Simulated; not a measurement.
Entries from a set of simulations; values are calculated unless marked as measured.

```xyz
5
Lattice="3.538 0.000 0.000 -1.769 3.064 0.000 0.000 0.000 23.035" Properties=species:S:1:pos:R:3 subject="Y2COF MXene monolayer in a perpendicular field" method="plane-wave DFT, PBE-D3(BJ), built-in PAW (set soft_1); PAW set soft_1 (and 1 further level or step)" program="unnamed code" settings_of_one_run="cutoff 420 eV, 18×18×1 k-mesh, smearing width 0.02585 eV, collinear spin, 1 layers, stack Y2COF MXene monolayer, PAW set soft 1, starting moments 0.01 0.06 0.63 0 0.04 μB" cost="4 runs, 8.3 min in all on 2 threads of Arm Neoverse V1, shared host (the runs of this entry)" notes="The run is spin-polarised, with a total moment of 1.00 μB a cell (absolute 1.03). The program’s warnings: xc potential rough in thin density. There is no gap over 0.03 eV, with or without the field. For an open d or f shell that can be the fault of a semilocal functional without a Hubbard term. Spin-orbit coupling is left out. The MXene’s terminations sit over the metal atoms of its far layer; the site over carbon or nitrogen, which some compounds prefer, was not run." gap_without_field="none" work_function_upper_face="5.61 eV" step_between_the_vacuum_levels="1.07 eV" equivalent_conductor_thickness_atoms_held="5.53 Å"
F     0.000    2.043    9.000
Y     1.769    1.021   10.205
C     0.000    0.000   11.491
Y     0.000    2.043   13.314
O     1.769    1.021   14.035
```

[Logs are printed without paths, hosts, clocks, repeated set-up lines and the standing remarks that a program may print on its own settings, such as how far it seeks lower states.]

[Hosts, paths, dates, database ids (printed as entryN), source tags and the programs' standing remarks are cut or masked in the printed files.]

[Maps of the electrostatic potential energy from the program leave out the sawtooth potential of an applied field or a dipole correction, so their vacuum need not be flat; planar profiles and work functions include it.]
